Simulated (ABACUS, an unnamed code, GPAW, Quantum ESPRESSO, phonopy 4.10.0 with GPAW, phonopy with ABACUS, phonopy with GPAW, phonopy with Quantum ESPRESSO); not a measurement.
# LiMgBr3 (Pm-3m): zone-centre modes from displaced atoms, part 2 of 2

Aim: the zone-centre modes of LiMgBr3 (Pm-3m) from the forces on displaced atoms, in more than one program.

Quantum ESPRESSO 7.5; DFT LDA, plane waves, GBRV ultrasoft pseudopotentials (first level; the others are named where they enter).

So far, highest optical zone-centre mode (no LO-TO term) (cm⁻¹): step 5 (force constants by phonopy, Quantum ESPRESSO LDA (own cell)) 257; step 8 (force constants by phonopy, ABACUS LDA (own cell)) 257.

The structure was built from a prototype and need not be the compound's stable phase.

### Step 10. Displaced cells, GPAW LDA dzp

Atomic orbitals (dzp) on a grid make a smaller and less complete basis than plane waves.

This step: DFT LDA, scalar-relativistic, numerical atomic orbitals (dzp), GPAW PAW setups (GPAW 26.7.0).

Input file forces.py:

```python
import os
import numpy as np
from ase.io import read, write
from gpaw import GPAW, FermiDirac
from glob import glob
from ase.parallel import parprint, world

def calculator(label):
    return GPAW(mode='lcao', basis='dzp', h=0.14, xc='LDA', kpts={'size': (4, 4, 4), 'gamma': True},
                occupations=FermiDirac(0.01), convergence={'density': 1e-7}, maxiter=200, txt=label + '.txt')

forces = []
for name in sorted(glob('POSCAR-*')):
    atoms = read(name, format='vasp')
    atoms.calc = calculator(name.replace('POSCAR', 'disp'))
    forces.append(atoms.get_forces())
    parprint(name, 'energy', round(atoms.get_potential_energy(), 6), 'eV  largest force', round(float(abs(forces[-1]).max()), 5), 'eV/A', flush=True)
if world.rank == 0:
    np.save('forces.npy', np.array(forces))
```

Input file POSCAR:

```
Li Mg Br
 1.0000000000000000
     5.1385314999999991    0.0000000000000000    0.0000000000000000
     0.0000000000000000    5.1385314999999991    0.0000000000000000
     0.0000000000000000    0.0000000000000000    5.1385314999999991
 Li  Mg  Br 
   1   1   3
Direct
  0.0000000000000000  0.0000000000000000  0.0000000000000000
  0.5000000000000000  0.5000000000000000  0.5000000000000000
  0.5000000000000000  0.5000000000000000  0.0000000000000000
  0.5000000000000000  0.0000000000000000  0.5000000000000000
  0.0000000000000000  0.5000000000000000  0.5000000000000000
```

Input file displace.py:

```python
import phonopy
from phonopy.interface.calculator import read_crystal_structure, write_supercells_with_displacements

cell, info = read_crystal_structure('POSCAR', interface_mode='vasp')
ph = phonopy.Phonopy(cell, supercell_matrix=[1, 1, 1], primitive_matrix='P')
ph.generate_displacements(distance=0.02)
write_supercells_with_displacements('vasp', ph.supercell, ph.supercells_with_displacements)
ph.save('phonopy_disp.yaml')
print(len(ph.supercells_with_displacements), 'displaced supercells of', len(ph.supercell), 'atoms')
```

Run with:

```sh
$ python displace.py
$ mpirun -n 2 gpaw python forces.py
```

Worked out from the results:

```
net force left over, by displaced cell : 1.90e-4, 0.00314, 0.00518 eV/Å
```

The largest force components lie between 0.013 and 0.13 eV/Å.

### Step 11. Force constants by phonopy, GPAW LDA dzp

Input file phonons.py:

```python
import numpy as np
import phonopy

ph = phonopy.load('phonopy_disp.yaml', produce_fc=False, is_nac=False)
f = np.load('forces.npy')
ph.forces = f - f.mean(axis=1, keepdims=True)
ph.produce_force_constants()
ph.symmetrize_force_constants()
ph.run_qpoints([[0, 0, 0]])
print('THz', np.round(ph.qpoints.frequencies[0], 3))
ph.set_irreps([0, 0, 0], degeneracy_tolerance=0.05)
ph.show_irreps()
```

Run with:

```sh
$ python phonons.py
```

Worked out from the results:

- highest optical zone-centre mode (no LO-TO term): 282.5 cm⁻¹
- lowest optical zone-centre mode: -162.0 cm⁻¹

No LO-TO term; unit eigenvectors of the mass-weighted matrix. Modes at Γ, with each element's share of the kinetic energy (negative means imaginary):

| mode | frequency (cm⁻¹) | symmetry | Li % | Mg % | Br % |
| --- | --- | --- | --- | --- | --- |
| 1 | -162.0 | T1u | 93 | 0 | 6 |
| 2 | -162.0 | T1u | 93 | 0 | 6 |
| 3 | -162.0 | T1u | 93 | 0 | 6 |
| 4 | -18.3 | T2u | 0 | 0 | 100 |
| 5 | -18.3 | T2u | 0 | 0 | 100 |
| 6 | -18.3 | T2u | 0 | 0 | 100 |
| 7 | 0.0 | T1u | 3 | 9 | 88 |
| 8 | 0.0 | T1u | 3 | 9 | 88 |
| 9 | 0.0 | T1u | 3 | 9 | 88 |
| 10 | 62.7 | T1u | 4 | 29 | 67 |
| 11 | 62.7 | T1u | 4 | 29 | 67 |
| 12 | 62.7 | T1u | 4 | 29 | 67 |
| 13 | 282.5 | T1u | 0 | 62 | 38 |
| 14 | 282.5 | T1u | 0 | 62 | 38 |
| 15 | 282.5 | T1u | 0 | 62 | 38 |

Displacements in mode 3 (-162.0 cm⁻¹), the largest set to 1:
```
Li1  0.00  0.38  1.00
Mg2  0.00  0.01  0.04
Br3  0.00 -0.02  0.01
Br4  0.00  0.00 -0.05
Br5  0.00 -0.02 -0.05
```

Displacements in mode 15 (282.5 cm⁻¹), the largest set to 1:
```
Li1 -0.01  0.00  0.00
Mg2  1.00  0.00  0.00
Br3  0.06  0.00  0.00
Br4  0.06  0.00  0.00
Br5 -0.42  0.00  0.00
```

The highest optical mode goes from 257 cm⁻¹ in the first level to 283 cm⁻¹ in the same cell.

### Step 12. Side by side: Quantum ESPRESSO LDA GBRV ultrasoft 45 (own cell) and GPAW LDA dzp

Worked out from the results:

- root-mean-square difference: 18.38 cm⁻¹
- largest difference: 25.71 cm⁻¹

Optical modes, paired by symmetry label. Frequencies side by side, by row:

| q (reciprocal lattice) | mode | Quantum ESPRESSO LDA GBRV ultrasoft 45 (own cell) (cm⁻¹) | GPAW LDA dzp (cm⁻¹) |
| --- | --- | --- | --- |
| 0 0 0 | 1 | -179.2 | -162 |
| 0 0 0 | 2 | -179.2 | -162 |
| 0 0 0 | 3 | -179.2 | -162 |
| 0 0 0 | 4 | -17.49 | -18.29 |
| 0 0 0 | 5 | -17.49 | -18.29 |
| 0 0 0 | 6 | -17.49 | -18.29 |
| 0 0 0 | 10 | 82.58 | 62.72 |
| 0 0 0 | 11 | 82.58 | 62.72 |
| 0 0 0 | 12 | 82.58 | 62.72 |
| 0 0 0 | 13 | 256.8 | 282.5 |
| 0 0 0 | 14 | 256.8 | 282.5 |
| 0 0 0 | 15 | 256.8 | 282.5 |

The largest difference on the solved modes is 25.7 cm⁻¹, 10 % of the first level's highest frequency, on a mode that goes from 257 to 283 cm⁻¹.

### Step 13. The ladder

Results are set side by side.

Optical modes at the zone centre, no LO-TO term. Levels:

| level | volume (Å³/atom) | highest (cm⁻¹) | median (cm⁻¹) | lowest optical (cm⁻¹) | imaginary modes |
| --- | --- | --- | --- | --- | --- |
| Quantum ESPRESSO LDA GBRV ultrasoft 45 (own cell) | 27.14 | 256.8 | 32.5 | -179.2 | 6 |
| ABACUS LDA PseudoDojo 76 (own cell) | 27.15 | 257.4 | 32.9 | -179.2 | 6 |
| GPAW LDA dzp | 27.14 | 282.5 | 22.2 | -162 | 6 |

The highest mode spans 256.8 to 282.5 cm⁻¹ over the rows.

### Step 14. Outcome

```
space group after relaxation                                                       : Pm-3m
highest and lowest optical mode, Quantum ESPRESSO LDA GBRV ultrasoft 45 (own cell) : 257 and -179 cm⁻¹
highest and lowest optical mode, ABACUS LDA PseudoDojo 76 (own cell)               : 257 and -179 cm⁻¹
highest and lowest optical mode, GPAW LDA dzp                                      : 282 and -162 cm⁻¹
highest optical zone-centre mode (no LO-TO term) (first level)                     : 256.8 cm⁻¹
```

What this shows: With Quantum ESPRESSO LDA the optical modes of LiMgBr3 at the zone centre run from 179i to 257 cm⁻¹, so the structure is a saddle point at this level. Without the LO-TO term the highest polar mode is the transverse one. In the first level's cell, GPAW LDA dzp misses Quantum ESPRESSO LDA GBRV ultrasoft 45 by 7.2 % of its highest frequency (root mean square). Each in its own relaxed cell, ABACUS LDA PseudoDojo 76 misses Quantum ESPRESSO LDA GBRV ultrasoft 45 by 0.22 % of its highest frequency (root mean square). ABACUS LDA PseudoDojo 76 (own cell) and GPAW LDA dzp stand 7.2 % apart by the same measure. Imaginary modes count as negative numbers here; near zero a small change of the force constants moves a frequency far, so these shares overstate differences in soft modes and another measure could rank the levels otherwise. Where modes are paired by rank, a crossing of modes can hide larger changes than these shares show. Every level has imaginary modes at the zone centre, so this structure is a saddle point. No LO-TO term was added to the displaced-cell results, so polar modes near Γ lack their splitting. These are harmonic frequencies at zero temperature: anharmonic shifts and linewidths and thermal expansion are left out. The unnamed code's run uses PAW files made for PBE under another functional. The structure is a hypothetical one, built on a prototype.

[Host names and launcher messages were left out of these logs when they were recorded.]

[Logs are printed without paths, hosts, clocks, repeated set-up lines and the standing remarks that a program may print on its own settings, such as how far it seeks lower states.]

[Hosts, paths, dates, database ids (printed as entryN), source tags and the programs' standing remarks are cut or masked in the printed files.]
